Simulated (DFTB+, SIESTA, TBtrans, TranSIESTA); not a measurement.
# Green-function transport: 4,4′-bipyridine between two Au chains (relaxed at zero bias, lead layers held)

Aim: how much does the transmission of 4,4′-bipyridine between two Au chains (relaxed at zero bias, lead layers held) hang on the level of theory, and what does each level cost? The current runs along the third cell vector; the first and last atoms are layers of the leads.

Calculated with SIESTA 5.4.2, TranSIESTA 5.4.2, TBtrans 5.4.2, DFTB+ 25.1 and DFTB+ 25.1, with a numpy script; PBE, numerical atomic orbitals (DZP), PseudoDojo norm-conserving files converted to PSML; other levels are named step by step, in the first sound run; inputs show where later runs differ.

### Step 1. The starting structure

The cell holds 30 atoms: 10 Au, 2 N, 8 H and 10 C. Cell: a = 10.335 Å, b = 9.000 Å, c = 34.528 Å, α = 90.0°, β = 90.0°, γ = 90.0°. Regions: left electrode layer, 3 atoms (3 Au); scattering region, 24 atoms (4 Au, 2 N, 8 H and 10 C); right electrode layer, 3 atoms (3 Au). Vacuum lies along a and b. The structure's axis is c.

### Step 2. Relaxation with the leads held

Contact distances set the coupling to the leads, so they are relaxed before any transport step; the lead layers are held so that they stay copies of the electrode cell.

The input, RELAX.fdf:

```
SystemLabel RELAX
NumberOfAtoms 30
NumberOfSpecies 4
%block ChemicalSpeciesLabel
  1 79 Au
  2 7 N
  3 1 H
  4 6 C
%endblock ChemicalSpeciesLabel
LatticeConstant 1.0 Ang
%block LatticeVectors
  10.335102 0.000000 0.000000
  0.000000 9.000000 0.000000
  0.000000 0.000000 34.528061
%endblock LatticeVectors
AtomicCoordinatesFormat Ang
%block AtomicCoordinatesAndAtomicSpecies
  5.167551 4.500000 1.300000 1
  5.167551 4.500000 3.900000 1
  5.167551 4.500000 6.500000 1
  5.167551 4.500000 9.100000 1
  5.167551 4.500000 11.700000 1
  5.167550 4.500011 13.710000 2
  6.995822 5.444133 13.826315 3
  3.339280 3.555881 13.826332 3
  6.187819 5.024507 14.418887 4
  4.147279 3.975528 14.418895 4
  6.233792 5.045995 15.804376 4
  4.101302 3.954066 15.804384 4
  7.085096 5.495506 16.305452 3
  3.250000 3.504555 16.305465 3
  5.167547 4.500038 16.528780 4
  5.167552 4.500039 17.999281 4
  7.085099 3.504562 18.222593 3
  3.250005 5.495515 18.222611 3
  6.233798 3.954071 18.723675 4
  4.101307 5.045998 18.723686 4
  6.187822 3.975531 20.109165 4
  4.147282 5.024508 20.109175 4
  6.995819 3.555882 20.701729 3
  3.339280 5.444135 20.701747 3
  5.167552 4.500012 20.818061 2
  5.167551 4.500000 22.828061 1
  5.167551 4.500000 25.428061 1
  5.167551 4.500000 28.028061 1
  5.167551 4.500000 30.628061 1
  5.167551 4.500000 33.228061 1
%endblock AtomicCoordinatesAndAtomicSpecies
XC.Functional GGA
XC.Authors PBE
PAO.BasisSize DZP
PAO.EnergyShift 0.01 Ry
PAO.SplitNorm 0.15
Mesh.Cutoff 300 Ry
ElectronicTemperature 800 K
Spin non-polarized
MaxSCFIterations 100
SCF.MustConverge false
SCF.DM.Tolerance 0.0002
SCF.H.Tolerance 0.002 eV
SCF.Mixer.Method Pulay
SCF.Mixer.Weight 0.1
SCF.Mixer.History 10
WriteMullikenPop 1
%block kgrid.MonkhorstPack
  1 0 0 0.0
  0 1 0 0.0
  0 0 3 0.0
%endblock kgrid.MonkhorstPack
MD.TypeOfRun Broyden
MD.Steps 40
MD.MaxForceTol 0.05 eV/Ang
MD.MaxDispl 0.15 Ang
Geometry.Must.Converge false
WriteForces true
WriteMDXmol true
%block Geometry.Constraints
  atom [1 -- 3]
  atom [28 -- 30]
%endblock Geometry.Constraints
```

Command:

```
> OMP_NUM_THREADS=1 mpirun -n 2 siesta RELAX.fdf > relax.out
```

Log:

```text
[set-up: chosen lines alone; mixer, timer, moment and ruler lines and repeats of a warning are left out throughout]
                           *  WELCOME TO SIESTA  *
reinit: Reading from file RELAX.fdf
reinit: System Label: RELAX
Semicore shell(s) with  8 electrons included in the valence for Au
%block PAO.Basis                 # Define Basis set
# WARNING: This information might be incomplete!
Au                    5                    # Species label, number of l-shells
 n=5   0   1                         # n, l, Nzeta
   2.437
   1.000
 n=6   0   2                         # n, l, Nzeta
   6.130      4.444
   1.000      1.000
 n=5   1   1                         # n, l, Nzeta
   2.867
   1.000
 n=6   1   1                         # n, l, Nzeta
   6.130
   1.000
 n=5   2   2                         # n, l, Nzeta
   4.668      3.122
   1.000      1.000
N                     2                    # Species label, number of l-shells
 n=2   0   2                         # n, l, Nzeta
   3.944      2.617
   1.000      1.000
 n=2   1   2 P   1                   # n, l, Nzeta, Polarization, NzetaPol
   4.781      3.167
   1.000      1.000
H                     1                    # Species label, number of l-shells
 n=1   0   2 P   1                   # n, l, Nzeta, Polarization, NzetaPol
   5.233      3.529
   1.000      1.000
C                     2                    # Species label, number of l-shells
 n=2   0   2                         # n, l, Nzeta
   4.484      3.048
   1.000      1.000
 n=2   1   2 P   1                   # n, l, Nzeta, Polarization, NzetaPol
   5.436      3.692
   1.000      1.000
%endblock PAO.Basis
siesta: System type = chain
initatomlists: Number of atoms, orbitals, and projectors:     30   386   386
redata: Spin configuration                          = none
redata: Mesh Cutoff                                 =   300.0000 Ry
redata: Max. number of SCF Iter                     =      100
Total number of electrons:   248.000000
siesta: k-grid: Number of k-points = 2
  [ 1 -- 3 ]
  [ 28 -- 30 ]
                        Begin Broyden opt. move =      0
Attempting to read DM from file... Failed...
InitMesh: MESH = 108 x 96 x 360 = 3732480
InitMesh: Mesh cutoff (required, used) =   300.000   300.443 Ry
[...]
iscf     Eharris(eV)        E_KS(eV)     FreeEng(eV)     dDmax    Ef(eV) dHmax(eV)
   scf:    1   -41467.256250   -42232.639678   -42232.861036  2.836331 -1.827681 59.808271
   scf:    2   -42000.658982   -42451.734488   -42452.224182  1.110322 -2.735509 49.942591
   scf:    3   -42627.386748   -42601.525266   -42601.742081  0.559650 -4.004887  9.624240
   scf:    4   -42605.714621   -42604.842147   -42605.139783  0.233778 -4.322540  9.028252
   scf:    5   -42615.997209   -42612.477962   -42612.740070  0.668684 -4.542596  3.733984
   scf:    6   -42614.901619   -42614.285241   -42614.383230  0.417332 -4.627507  2.419345
   scf:    7   -42614.827258   -42614.606928   -42614.744543  0.051114 -4.496134  1.618321
   scf:    8   -42615.026647   -42614.898557   -42615.050181  0.073635 -4.325595  0.356568
   scf:    9   -42614.170275   -42614.665275   -42614.862421  0.095984 -4.248873  1.838458
   scf:   10   -42614.987193   -42614.906003   -42615.070756  0.033769 -4.254080  0.722839
   scf:   11   -42614.913881   -42614.910431   -42615.077159  0.003861 -4.253190  0.670039
   scf:   12   -42614.843510   -42614.897279   -42615.077090  0.029099 -4.244291  0.705064
[... 111 or more further cycles, with the geometry moves between them ...]
   scf:    5   -42615.280828   -42615.281915   -42615.445458  0.000887 -4.304260  0.020069
   scf:    6   -42615.283000   -42615.282472   -42615.445488  0.000448 -4.305173  0.002331
   scf:    7   -42615.282490   -42615.282482   -42615.445489  0.000094 -4.305222  0.002423
   scf:    8   -42615.282370   -42615.282426   -42615.445490  0.000101 -4.305212  0.001141
SCF Convergence by DM+H criterion
max |DM_out - DM_in|         :     0.0001012446
max |H_out - H_in|      (eV) :     0.0011412376
SCF cycle converged after 8 iterations
[...]
siesta: E_KS(eV) =           -42615.2824
[...]
Max    0.058320    constrained
[...]
Begin Broyden opt. move =      9
[...]
InitMesh: MESH = 108 x 96 x 360 = 3732480
InitMesh: Mesh cutoff (required, used) =   300.000   300.443 Ry
[...]
iscf     Eharris(eV)        E_KS(eV)     FreeEng(eV)     dDmax    Ef(eV) dHmax(eV)
   scf:    1   -42615.252326   -42615.275517   -42615.444035  0.003456 -4.297192  0.242288
   scf:    2   -42614.629696   -42615.084541   -42615.211315  0.059333 -4.387804  1.948288
   scf:    3   -42615.274763   -42615.285013   -42615.447504  0.058757 -4.306596  0.031953
   scf:    4   -42615.284241   -42615.284647   -42615.447573  0.000860 -4.305799  0.008287
   scf:    5   -42615.284062   -42615.284360   -42615.447578  0.000330 -4.305475  0.007479
   scf:    6   -42615.284429   -42615.284395   -42615.447580  0.000221 -4.305596  0.005467
   scf:    7   -42615.284881   -42615.284641   -42615.447579  0.000179 -4.306166  0.007265
   scf:    8   -42615.284240   -42615.284443   -42615.447582  0.000193 -4.305897  0.001930
SCF Convergence by DM+H criterion
max |DM_out - DM_in|         :     0.0001925750
max |H_out - H_in|      (eV) :     0.0019301807
SCF cycle converged after 8 iterations
[...]
siesta: E_KS(eV) =           -42615.2844
[...]
Max    0.041710    constrained
[...]
outcoor: Relaxed atomic coordinates (Ang):
[...]
siesta: Final energy (eV):
siesta:  Band Struct. =   -7167.417160
siesta:       Kinetic =   13244.200165
siesta:       Hartree =   34195.585175
siesta:         Edftu =       0.000000
siesta:       Eso     =       0.000000
siesta:    Ext. field =       0.000000
siesta:         Exch. =   -7435.954429
siesta:         Corr. =    -469.129114
siesta:     Bulk bias =       0.000000
siesta:   Exch.-corr. =   -7905.083543
siesta:  Ion-electron =  -82808.754229
siesta:       Ion-ion =     658.767989
siesta:       Ekinion =       0.000000
siesta: D3 dispersion =       0.000000
siesta:         Total =  -42615.284443
siesta:         Fermi =      -4.305897
siesta: Atomic forces (eV/Ang):
siesta:      1    0.000000    0.000001   -0.147392
siesta:      2    0.000000   -0.000000    0.187750
siesta:      3   -0.000000   -0.000002   -0.424512
siesta:      4   -0.000000    0.000002   -0.008591
siesta:      5   -0.000002   -0.000001   -0.026017
siesta:      6    0.000034    0.000015   -0.041710
siesta:      7   -0.014248   -0.018980   -0.033738
siesta:      8    0.014261    0.018997   -0.033729
siesta:      9   -0.018105   -0.013814   -0.035464
siesta:     10    0.018050    0.013782   -0.035470
siesta:     11    0.016024   -0.004406   -0.019420
siesta:     12   -0.015961    0.004435   -0.019401
siesta:     13    0.008603   -0.030041   -0.038890
siesta:     14   -0.008623    0.030035   -0.038888
siesta:     15   -0.000037   -0.000021    0.003959
siesta:     16    0.000007   -0.000007   -0.003939
siesta:     17    0.008614    0.030034    0.038896
siesta:     18   -0.008602   -0.030047    0.038893
siesta:     19    0.015980    0.004423    0.019384
siesta:     20   -0.015999   -0.004422    0.019357
siesta:     21   -0.018079    0.013797    0.035503
siesta:     22    0.018064   -0.013792    0.035524
siesta:     23   -0.014263    0.018999    0.033726
siesta:     24    0.014272   -0.018992    0.033716
siesta:     25    0.000007   -0.000004    0.041694
siesta:     26    0.000000   -0.000000    0.026014
siesta:     27    0.000000    0.000002    0.008592
siesta:     28    0.000000   -0.000002    0.424511
siesta:     29   -0.000000   -0.000000   -0.187750
siesta:     30   -0.000000    0.000001    0.147392
siesta: ----------------------------------------
siesta:    Tot   -0.000001   -0.000010   -0.000001
[...]
WARNING: BASIS_ENTHALPY and BASIS_HARRIS_ENTHALPY files are deprecated. They will be removed in future releases.
[...]
Mulliken Atomic Populations:
Atom #   charge [q] valence [e]  Species
     1    -0.013255   19.013255  Au
     2    -0.014551   19.014551  Au
     3    -0.000476   19.000476  Au
     4    -0.145605   19.145605  Au
     5     0.025569   18.974431  Au
     6     0.201803    4.798197  N
     7    -0.186352    1.186352  H
     8    -0.186352    1.186352  H
     9     0.127390    3.872610  C
    10     0.127389    3.872611  C
    11     0.202288    3.797712  C
    12     0.202289    3.797711  C
    13    -0.212822    1.212822  H
    14    -0.212823    1.212823  H
    15     0.085508    3.914492  C
    16     0.085508    3.914492  C
    17    -0.212823    1.212823  H
    18    -0.212822    1.212822  H
    19     0.202289    3.797711  C
    20     0.202288    3.797712  C
    21     0.127390    3.872610  C
    22     0.127389    3.872611  C
    23    -0.186352    1.186352  H
    24    -0.186352    1.186352  H
    25     0.201803    4.798197  N
    26     0.025569   18.974431  Au
    27    -0.145605   19.145605  Au
    28    -0.000476   19.000476  Au
    29    -0.014551   19.014551  Au
    30    -0.013255   19.013255  Au
--------------------
 Total    -0.000000
[...]
Job completed
Job completed
```

Wall time 7.5 min (2 MPI ranks of Intel Xeon Platinum 8175M at 2.50GHz (Skylake/Cascade Lake), shared host); peak memory 0.98 GiB.

Relaxation path:

```
step  energy less that of the first step (eV)
   1                                   0.0000
   2                                  -0.1917
   3                                  -0.2537
   4                                  -0.3025
   5                                  -0.3156
   6                                  -0.3257
   7                                  -0.3290
   8                                  -0.3320
   9                                  -0.3360
```

The atoms that moved most (Å):

```
atom      dx      dy      dz  length
 Au5   0.000   0.000  -0.085   0.085
Au26   0.000   0.000   0.085   0.085
 H23   0.032  -0.018   0.053   0.065
  H8  -0.032  -0.018  -0.053   0.065
 H24  -0.032   0.018   0.053   0.065
  H7   0.032   0.018  -0.053   0.065
  C9   0.027   0.006  -0.028   0.039
 C22  -0.027   0.006   0.028   0.039
```

Final coordinates:

```xyz
30
Lattice="10.3351 0.0000 0.0000 0.0000 9.0000 0.0000 0.0000 0.0000 34.5281" Properties=species:S:1:pos:R:3
Au    5.1676    4.5000    1.3000
Au    5.1676    4.5000    3.9000
Au    5.1676    4.5000    6.5000
Au    5.1676    4.5000    9.0989
Au    5.1676    4.5000   11.6148
N     5.1675    4.5000   13.6943
H     7.0280    5.4623   13.7732
H     3.3071    3.5377   13.7732
C     6.2146    5.0307   14.3909
C     4.1205    3.9694   14.3909
C     6.2570    5.0392   15.7926
C     4.0781    3.9608   15.7926
H     7.1138    5.5047   16.3214
H     3.2213    3.4954   16.3214
C     5.1675    4.5000   16.5240
C     5.1676    4.5000   18.0040
H     7.1138    3.4954   18.2066
H     3.2213    5.5047   18.2067
C     6.2570    3.9608   18.7354
C     4.0781    5.0392   18.7355
C     6.2146    3.9694   20.1371
C     4.1205    5.0307   20.1371
H     7.0280    3.5377   20.7549
H     3.3071    5.4623   20.7549
N     5.1676    4.5000   20.8338
Au    5.1676    4.5000   22.9132
Au    5.1676    4.5000   25.4292
Au    5.1676    4.5000   28.0281
Au    5.1676    4.5000   30.6281
Au    5.1676    4.5000   33.2281
```

Numbers from this step:

| Quantity | Value |
| --- | --- |
| free energy | -42615.4476 eV |
| Fermi energy | -4.306 eV |
| orbitals | 386 |
| largest force component on a free atom | 0.04171 eV/Å |
| geometry steps | 10 |

The path lists 9 of the run's 10 geometries; the energy of the last one is missing from the table. From the first geometry to the last the energy changes by -0.338 eV.

(Part 1 of 5 ends here.)

[Logs are printed without paths, hosts, clocks, repeated set-up lines and the standing remarks that a program may print on its own settings, such as how far it seeks lower states.]

[Hosts, paths, dates, database ids (printed as entryN), source tags and the programs' standing remarks are cut or masked in the printed files.]

[The hand estimate by Mott's formula is printed only where it lies within 25 % of the full integral.]
